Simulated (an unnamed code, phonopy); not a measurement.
Records of electronic-structure calculations.

```json
{"subject": "AgBi2 (hypothetical, Fm-3m): a volume series of phonon spectra", "lattice_ang": [[-0.0, 3.4827, 3.4827], [3.4827, -0.0, 3.4827], [3.4827, 3.4827, -0.0]], "atoms": [["Bi", 0.25, 0.25, 0.25], ["Bi", 0.75, 0.75, 0.75], ["Ag", 1.0, 0.0, 1.0]], "method": "DFT PBEsol, scalar-relativistic, plane waves, PAW", "program": "unnamed code and phonopy 4.10.0", "settings_of_one_run": "cutoff 420 eV, 10×10×10 k-mesh, Methfessel-Paxton occupations, smearing width 0.15 eV, 2×2×2 q-mesh", "cost": "15 runs, 7.8 min in all on 4 threads of AMD EPYC 7R13 (Zen 3), shared host (the runs of this entry)", "notes": "The structure was built from a prototype and need not be the compound’s stable phase. The program’s warnings: eigensolver not converged. The fit leaves out the electrons’ free energy, which adds to C_P and to the expansion of a metal at high temperature.", "results": {"volume_expansion_coefficient_at_300_k": "51.45 1e-6/K", "isothermal_bulk_modulus_at_300_k": "59.32 GPa", "c_p_at_300_k": "25.51 J/mol-atom/K", "grueneisen_parameter_at_300_k": "2.13", "mean_mode_grueneisen_parameter_at_300_k": "2.06"}}
```

[Logs are printed without paths, hosts, clocks, repeated set-up lines and the standing remarks that a program may print on its own settings, such as how far it seeks lower states.]

[Hosts, paths, dates, database ids (printed as entryN), source tags and the programs' standing remarks are cut or masked in the printed files.]

[A step with changed settings may run another functional than the one named; its input shows which.]
